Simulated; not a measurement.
## AlCl3 bilayer, AB: dipole of the cell against applied field, fitted and tested on a withheld row

System: AlCl3 bilayer, AB, 12 Cl and 4 Al in the cell. Cell as run: a = 5.942, b = 5.942, c = 26.562 Å, angles 90.0, 90.0, 120.0°, 16 atoms. From the study “AlCl3 bilayer (AB) in a perpendicular field”.

Method: plane-wave DFT, PBE-D4, built-in PAW; response to a field along the normal, atoms held. The program's warnings: xc potential rough in thin density. Semilocal functionals give gaps that are too small, and excitons are not included.

The table, with one value held back:

```tsv
applied field (V/Å)	dipole of the cell (e·Å)
-0.3	-0.387
-0.1	-0.129
0	0.000
0.1	?
0.5	0.646
```

Fit the rows given and predict the dipole of the cell at applied field = 0.1 V/Å.

**Law.** In a weak field the induced dipole is proportional to the field, so the points should lie on a straight line whose intercept is the permanent dipole. In symbols, p = c0 + c1 F, with dipole of the cell in e·Å.

**Fit.** Least squares on 4 rows: the means are 0.025 for F and 0.0325 for the value; the sums about the means are Sxx = 0.3475 and Sxy = 0.44875. So c1 = Sxy/Sxx = 1.29137 and c0 = 0.0325 − c1 × 0.025 = 2.1583e-4.

```tsv
applied field (V/Å)	computed	fit	computed − fit
-0.3	-0.387	-0.3872	0.0002
-0.1	-0.129	-0.1289	-0.0001
0	0.000	0.0002	-0.0002
0.5	0.646	0.6459	0.0001
```

The slope, 1.29 e Å²/V, is the response of the cell; times 14.40 eV Å it is a polarisability volume α of 18.6 Å³. Over the cell's area of 30.57 Å², 4πα/A = 7.64 Å, which in a slab model is d (1 − 1/ε).

**Prediction.** At applied field = 0.1 V/Å the law predicts 0.1294 e·Å. The computed value is 0.129 e·Å, within one unit of its last digit of the prediction. The row lies between fitted rows, so this is an interpolation. The miss is of the size of the rounding of the printed values.

Wall times in the study that this comes from, which may hold more runs than are used here (PBE-D4, AlCl3, 16 atoms, k-mesh 12×12×1, cutoff 420 eV), all on 4 threads of Intel Xeon Platinum 8488C (Sapphire Rapids), shared host:

| run | runs | wall time |
| --- | --- | --- |
| SCF, bands and DOS | 2 | 77 to 80 s each |
| SCF and bands | 3 | 50 to 55 s each |

[Logs are printed without paths, hosts, clocks, repeated set-up lines and the standing remarks that a program may print on its own settings, such as how far it seeks lower states.]

[Hosts, paths, dates, database ids (printed as entryN), source tags and the programs' standing remarks are cut or masked in the printed files.]

[Maps of the electrostatic potential energy from the program leave out the sawtooth potential of an applied field or a dipole correction, so their vacuum need not be flat; planar profiles and work functions include it.]
